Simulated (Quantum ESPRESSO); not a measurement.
# Cl-SiSi-Cl chair, 1 layer: a series in biaxial strain, part 2 of 7

Aim: how the results for Cl-SiSi-Cl chair, 1 layer change with biaxial strain.

Quantum ESPRESSO 7.5; plane-wave DFT, PBE, GBRV ultrasoft pseudopotentials.

So far. Step 2 (Relaxing cell and ions of the reference):  The last row is no step: it is a fresh SCF in the final cell with a new plane-wave basis, -1 meV from the row before.

**3. Relaxation with pw.x, -4 %**

Contents of m0.relax.in:

```
&control
  prefix = 'm0.relax'
  outdir = './out'
  pseudo_dir = './pseudo'
  nstep = 40
  forc_conv_thr = 0.0003
  calculation = 'relax'
  tstress = .true.
/
&system
  ibrav = 0
  nat = 4
  ntyp = 2
  ecutwfc = 50
  ecutrho = 250
  occupations = 'smearing'
  smearing = 'fd'
  degauss = 0.002
/
&electrons
  conv_thr = 1e-09
  mixing_beta = 0.4
  electron_maxstep = 120
  mixing_mode = 'plain'
/
&ions
/
ATOMIC_SPECIES
  Cl  35.4500  cl_pbe_v1.4.uspp.F.UPF
  Si  28.0850  si_pbe_v1.uspp.F.UPF
CELL_PARAMETERS angstrom
  3.78590090400000 0.00000000000000 0.00000000000000
  -1.89295045248000 3.27868635936000 0.00000000000000
  0.00000000000000 0.00000000000000 20.00000000000000
ATOMIC_POSITIONS crystal
  Cl  0.666666666700 0.333333333300 0.377944611900
  Si  0.666666666700 0.333333333300 0.481954153400
  Si  0.333333333300 0.666666666700 0.518045846600
  Cl  0.333333333300 0.666666666700 0.622055388100
K_POINTS automatic
  12 12 1 0 0 0
```

Started as:

```console
$ OMP_NUM_THREADS=1 mpirun -n 4 pw.x -nk 4 -in m0.relax.in > m0.relax.out
```

Log:

```text
[banner, memory and clock lines left out]
Program PWSCF v.7.5 starts
[citation notice left out]

[...]
Message from routine setup:
[...]
bravais-lattice index     =            0
     lattice parameter (alat)  =       7.1543  a.u.
     unit-cell volume          =    1675.3121 (a.u.)^3
     number of atoms/cell      =            4
     number of atomic types    =            2
     number of electrons       =        22.00
     number of Kohn-Sham states=           15
     kinetic-energy cutoff     =      50.0000  Ry
     charge density cutoff     =     250.0000  Ry
     scf convergence threshold =      1.0E-09
     mixing beta               =       0.4000
     number of iterations used =            8  plain     mixing
     energy convergence thresh.=      1.0E-04
     force convergence thresh. =      3.0E-04
     Exchange-correlation= SLA  PW   PBE  PBE
                           (   1   4   3   4   0   0   0)
     nstep                     =           40

[...]
PseudoPot. # 1 for Cl read from file:
     ./pseudo/cl_pbe_v1.4.uspp.F.UPF
     Pseudo is Ultrasoft + core correction, Zval =  7.0
     Generated by new atomic code, or converted to UPF format
     Using radial grid of  909 points,  6 beta functions with:
                l(1) =   0
                l(2) =   0
                l(3) =   1
                l(4) =   1
                l(5) =   2
                l(6) =   2
     Q(r) pseudized with  8 coefficients,  rinner =    1.300   1.300   1.300
                                                       1.300   1.300

     PseudoPot. # 2 for Si read from file:
     ./pseudo/si_pbe_v1.uspp.F.UPF
     Pseudo is Ultrasoft + core correction, Zval =  4.0
     Generated by new atomic code, or converted to UPF format
     Using radial grid of  899 points,  6 beta functions with:
                l(1) =   0
                l(2) =   0
                l(3) =   1
                l(4) =   1
                l(5) =   2
                l(6) =   2
     Q(r) pseudized with  8 coefficients,  rinner =    0.900   0.900   0.900
                                                       0.900   0.900

     atomic species   valence    mass     pseudopotential
     Cl                7.00    35.45000     Cl( 1.00)
     Si                4.00    28.08500     Si( 1.00)

     12 Sym. Ops., with inversion, found

[...]
number of k points=    19  Fermi-Dirac smearing, width (Ry)=  0.0020
[...]
Dense  grid:   111563 G-vectors     FFT dimensions: (  40,  40, 192)

     Smooth grid:    79917 G-vectors     FFT dimensions: (  36,  36, 180)

     Initial potential from superposition of free atoms

     starting charge      21.9986, renormalised to      22.0000

     negative rho (up, down):  2.955E-02 0.000E+00
     Starting wfcs are   16 randomized atomic wfcs

     per-process dynamical memory:    86.6 Mb

     Self-consistent Calculation

     iteration #  1     ecut=    50.00 Ry     beta= 0.40
     Davidson diagonalization with overlap
     ethr =  1.00E-02,  avg # of iterations =  3.9

     Threshold (ethr) on eigenvalues was too large:
     Diagonalizing with lowered threshold

     Davidson diagonalization with overlap
     ethr =  4.09E-04,  avg # of iterations =  2.3

     negative rho (up, down):  2.955E-02 0.000E+00

     total energy              =     -85.96506390 Ry
     estimated scf accuracy    <       0.09460048 Ry

     iteration #  2     ecut=    50.00 Ry     beta= 0.40
[...]
negative rho (up, down):  2.922E-02 0.000E+00

[...]
total energy              =     -85.96350587 Ry
     estimated scf accuracy    <       0.02506334 Ry

     iteration #  3     ecut=    50.00 Ry     beta= 0.40
[...]
negative rho (up, down):  2.900E-02 0.000E+00

[...]
total energy              =     -85.96531670 Ry
     estimated scf accuracy    <       0.00199715 Ry

     iteration #  4     ecut=    50.00 Ry     beta= 0.40
[...]
negative rho (up, down):  2.874E-02 0.000E+00

[...]
total energy              =     -85.96564951 Ry
     estimated scf accuracy    <       0.00038689 Ry

     iteration #  5     ecut=    50.00 Ry     beta= 0.40
[...]
negative rho (up, down):  2.873E-02 0.000E+00

[...]
total energy              =     -85.96570334 Ry
     estimated scf accuracy    <       0.00006244 Ry

     iteration #  6     ecut=    50.00 Ry     beta= 0.40
[...]
negative rho (up, down):  2.869E-02 0.000E+00

[...]
total energy              =     -85.96572376 Ry
     estimated scf accuracy    <       0.00000847 Ry

     iteration #  7     ecut=    50.00 Ry     beta= 0.40
[...]
negative rho (up, down):  2.868E-02 0.000E+00

[...]
total energy              =     -85.96572490 Ry
     estimated scf accuracy    <       0.00000173 Ry

     iteration #  8     ecut=    50.00 Ry     beta= 0.40
[...]
negative rho (up, down):  2.867E-02 0.000E+00

[...]
total energy              =     -85.96572547 Ry
     estimated scf accuracy    <       0.00000005 Ry

     iteration #  9     ecut=    50.00 Ry     beta= 0.40
[...]
negative rho (up, down):  2.867E-02 0.000E+00

[...]
total energy              =     -85.96572549 Ry
     estimated scf accuracy    <       0.00000008 Ry

     iteration # 10     ecut=    50.00 Ry     beta= 0.40
[...]
negative rho (up, down):  2.867E-02 0.000E+00

[...]
total energy              =     -85.96572549 Ry
     estimated scf accuracy    <       0.00000003 Ry

     iteration # 11     ecut=    50.00 Ry     beta= 0.40
[...]
negative rho (up, down):  2.867E-02 0.000E+00

[...]
End of self-consistent calculation

          k = 0.0000 0.0000 0.0000 (  9865 PWs)   bands (ev):

   -17.9613 -17.7867 -12.7404  -8.2432  -6.2822  -4.7731  -4.7731  -4.4682
    -4.4682  -2.1636  -2.1636  -0.9557   1.4198   1.4198   1.5775

          k = 0.0000 0.0962 0.0000 (  9928 PWs)   bands (ev):

   -17.9406 -17.7721 -12.6702  -8.2294  -6.2916  -5.0137  -4.8311  -4.5673
    -4.4881  -2.6453  -2.2822  -0.6937   1.2755   1.7193   1.9839

[...]
the Fermi energy is    -1.5277 ev

!    total energy              =     -85.96572549 Ry
     estimated scf accuracy    <          8.0E-10 Ry
     smearing contrib. (-TS)   =      -0.00000000 Ry
     internal energy E=F+TS    =     -85.96572549 Ry

     The total energy is F=E-TS. E is the sum of the following terms:
     one-electron contribution =    -372.99761260 Ry
     hartree contribution      =     190.92107002 Ry
     xc contribution           =     -27.54524282 Ry
     ewald contribution        =     123.65605991 Ry

     convergence has been achieved in  11 iterations

     negative rho (up, down):  2.867E-02 0.000E+00

     Forces acting on atoms (cartesian axes, Ry/au):

     atom    1 type  1   force =     0.00000000    0.00000000    0.00082913
     atom    2 type  2   force =     0.00000000    0.00000000   -0.02123542
     atom    3 type  2   force =    -0.00000000   -0.00000000    0.02123542
     atom    4 type  1   force =     0.00000000    0.00000000   -0.00082913

     Total force =     0.030054     Total SCF correction =     0.000104

     Computing stress (Cartesian axis) and pressure

     negative rho (up, down):  2.867E-02 0.000E+00
          total   stress  (Ry/bohr**3)                   (kbar)     P=       13.81
   0.00013464   0.00000000   0.00000000           19.81        0.00        0.00
   0.00000000   0.00013464   0.00000000            0.00       19.81        0.00
   0.00000000   0.00000000   0.00001233            0.00        0.00        1.81

     BFGS Geometry Optimization
     Energy error            =      9.0E-04 Ry
     Gradient error          =      2.1E-02 Ry/Bohr

     number of scf cycles    =   1
     number of bfgs steps    =   0

     energy             new  =     -85.9657254940 Ry

     new trust radius        =       0.0212354153 bohr
     new conv_thr            =       0.0000000010 Ry

ATOMIC_POSITIONS (crystal)
Cl               0.6666666667        0.3333333333        0.3779665496
Si               0.6666666667        0.3333333333        0.4813922885
Si               0.3333333333        0.6666666667        0.5186077115
Cl               0.3333333333        0.6666666667        0.6220334504

[...]
NEW-OLD atomic charge density approx. for the potential

     negative rho (up, down):  2.864E-02 0.000E+00

     per-process dynamical memory:    94.0 Mb

[...]
!    total energy              =     -85.96636248 Ry
[...]
Total force =     0.014716     Total SCF correction =     0.000064
[...]
number of bfgs steps    =   1
[...]
energy             new  =     -85.9663624807 Ry
[...]
new trust radius        =       0.0193744815 bohr
[...]
!    total energy              =     -85.96665424 Ry
[...]
Total force =     0.011107     Total SCF correction =     0.000010
[...]
number of bfgs steps    =   2
[...]
energy             new  =     -85.9666542387 Ry
[...]
new trust radius        =       0.0143048174 bohr
[...]
!    total energy              =     -85.96681794 Ry
[...]
Total force =     0.009344     Total SCF correction =     0.000015
[...]
number of bfgs steps    =   3
[...]
energy             new  =     -85.9668179440 Ry
[...]
new trust radius        =       0.0172984111 bohr
[...]
!    total energy              =     -85.96691531 Ry
[...]
Total force =     0.003575     Total SCF correction =     0.000001
[...]
number of bfgs steps    =   4
[...]
energy             new  =     -85.9669153103 Ry
[...]
new trust radius        =       0.0030831752 bohr
[...]
!    total energy              =     -85.96692326 Ry
[...]
Total force =     0.000663     Total SCF correction =     0.000006
[...]
number of bfgs steps    =   5
[...]
energy             new  =     -85.9669232633 Ry
[...]
new trust radius        =       0.0006848108 bohr
[...]
Self-consistent Calculation

     iteration #  1     ecut=    50.00 Ry     beta= 0.40
     Davidson diagonalization with overlap
     ethr =  1.00E-06,  avg # of iterations =  2.0

     Threshold (ethr) on eigenvalues was too large:
     Diagonalizing with lowered threshold

     Davidson diagonalization with overlap
     ethr =  6.19E-10,  avg # of iterations =  2.1

     negative rho (up, down):  2.882E-02 0.000E+00

     total energy              =     -85.96692353 Ry
     estimated scf accuracy    <       0.00000014 Ry

[...]
iteration #  7     ecut=    50.00 Ry     beta= 0.40
[...]
negative rho (up, down):  2.882E-02 0.000E+00

[...]
End of self-consistent calculation

          k = 0.0000 0.0000 0.0000 (  9865 PWs)   bands (ev):

   -17.9655 -17.8106 -12.5830  -8.2701  -6.3370  -4.7356  -4.7356  -4.4803
    -4.4803  -1.9711  -1.9711  -0.8179   1.5721   1.5919   1.5919

          k = 0.0000 0.0962 0.0000 (  9928 PWs)   bands (ev):

   -17.9456 -17.7960 -12.5122  -8.2557  -6.3441  -4.9572  -4.7884  -4.5804
    -4.5004  -2.4794  -2.0978  -0.5828   1.4107   1.8899   2.0428

[...]
the Fermi energy is    -1.4171 ev

!    total energy              =     -85.96692357 Ry
     estimated scf accuracy    <          3.5E-12 Ry
     smearing contrib. (-TS)   =      -0.00000000 Ry
     internal energy E=F+TS    =     -85.96692357 Ry

     The total energy is F=E-TS. E is the sum of the following terms:
     one-electron contribution =    -369.52939763 Ry
     hartree contribution      =     189.20912607 Ry
     xc contribution           =     -27.52866608 Ry
     ewald contribution        =     121.88201408 Ry

     convergence has been achieved in   7 iterations

     negative rho (up, down):  2.882E-02 0.000E+00

     Forces acting on atoms (cartesian axes, Ry/au):

     atom    1 type  1   force =     0.00000000    0.00000000    0.00000637
     atom    2 type  2   force =    -0.00000000   -0.00000000    0.00002087
     atom    3 type  2   force =     0.00000000   -0.00000000   -0.00002087
     atom    4 type  1   force =     0.00000000   -0.00000000   -0.00000637

     Total force =     0.000031     Total SCF correction =     0.000006
     SCF correction compared to forces is large: reduce conv_thr to get better values

     Computing stress (Cartesian axis) and pressure

     negative rho (up, down):  2.882E-02 0.000E+00
          total   stress  (Ry/bohr**3)                   (kbar)     P=       11.16
   0.00011396   0.00000000   0.00000000           16.76        0.00        0.00
   0.00000000   0.00011396   0.00000000            0.00       16.76        0.00
   0.00000000   0.00000000  -0.00000039            0.00        0.00       -0.06

     Energy error            =      3.1E-07 Ry
     Gradient error          =      2.1E-05 Ry/Bohr

     bfgs converged in   7 scf cycles and   6 bfgs steps
     (criteria: energy <  1.0E-04 Ry, force <  3.0E-04 Ry/Bohr)

     End of BFGS Geometry Optimization

     Final energy             =     -85.9669235747 Ry

     File ./out/m0.relax.bfgs deleted, as requested
Begin final coordinates

ATOMIC_POSITIONS (crystal)
Cl               0.6666666667        0.3333333333        0.3768087520
Si               0.6666666667        0.3333333333        0.4804316010
Si               0.3333333333        0.6666666667        0.5195683990
Cl               0.3333333333        0.6666666667        0.6231912480
End final coordinates

[...]
```

Wall time 2.5 min (4 MPI ranks of Intel Xeon Platinum 8488C (Sapphire Rapids), shared host); peak memory 0.86 GiB; 10 min of CPU time.

The steps of the relaxation:

```csv
step,energy less that of the first step (eV),largest force (eV/Å)
1,0.0000,0.5460
2,-0.0087,0.2269
3,-0.0126,0.2019
4,-0.0149,0.1533
5,-0.0162,0.0500
6,-0.0163,0.0110
7,-0.0163,0.0005
```

The atoms that moved most (Å):

```csv
atom,dx,dy,dz,length
Si3,0.000,0.000,0.030,0.030
Si2,0.000,0.000,-0.030,0.030
Cl1,0.000,0.000,-0.023,0.023
Cl4,0.000,0.000,0.023,0.023
```

The relaxed structure:

```xyz
4
Lattice="3.7859 0.0000 0.0000 -1.8930 3.2787 0.0000 0.0000 0.0000 20.0000" Properties=species:S:1:pos:R:3
Cl    1.8930    1.0929    7.5362
Si    1.8930    1.0929    9.6086
Si    0.0000    2.1858   10.3914
Cl    0.0000    2.1858   12.4638
```

The relaxation lowers the energy by 4 meV an atom.

Read from the output:

| Quantity | Value |
| --- | --- |
| free energy | -1169.6396 eV |
| Fermi energy | -1.417 eV |

(Continued in part 3 of 7.)

[Logs are printed without paths, hosts, clocks, repeated set-up lines and the standing remarks that a program may print on its own settings, such as how far it seeks lower states.]

[Hosts, paths, dates, database ids (printed as entryN), source tags and the programs' standing remarks are cut or masked in the printed files.]

[Maps of the electrostatic potential energy from the unnamed code leave out the sawtooth potential of an applied field or a dipole correction, so their vacuum need not be flat; planar profiles and work functions include it.]
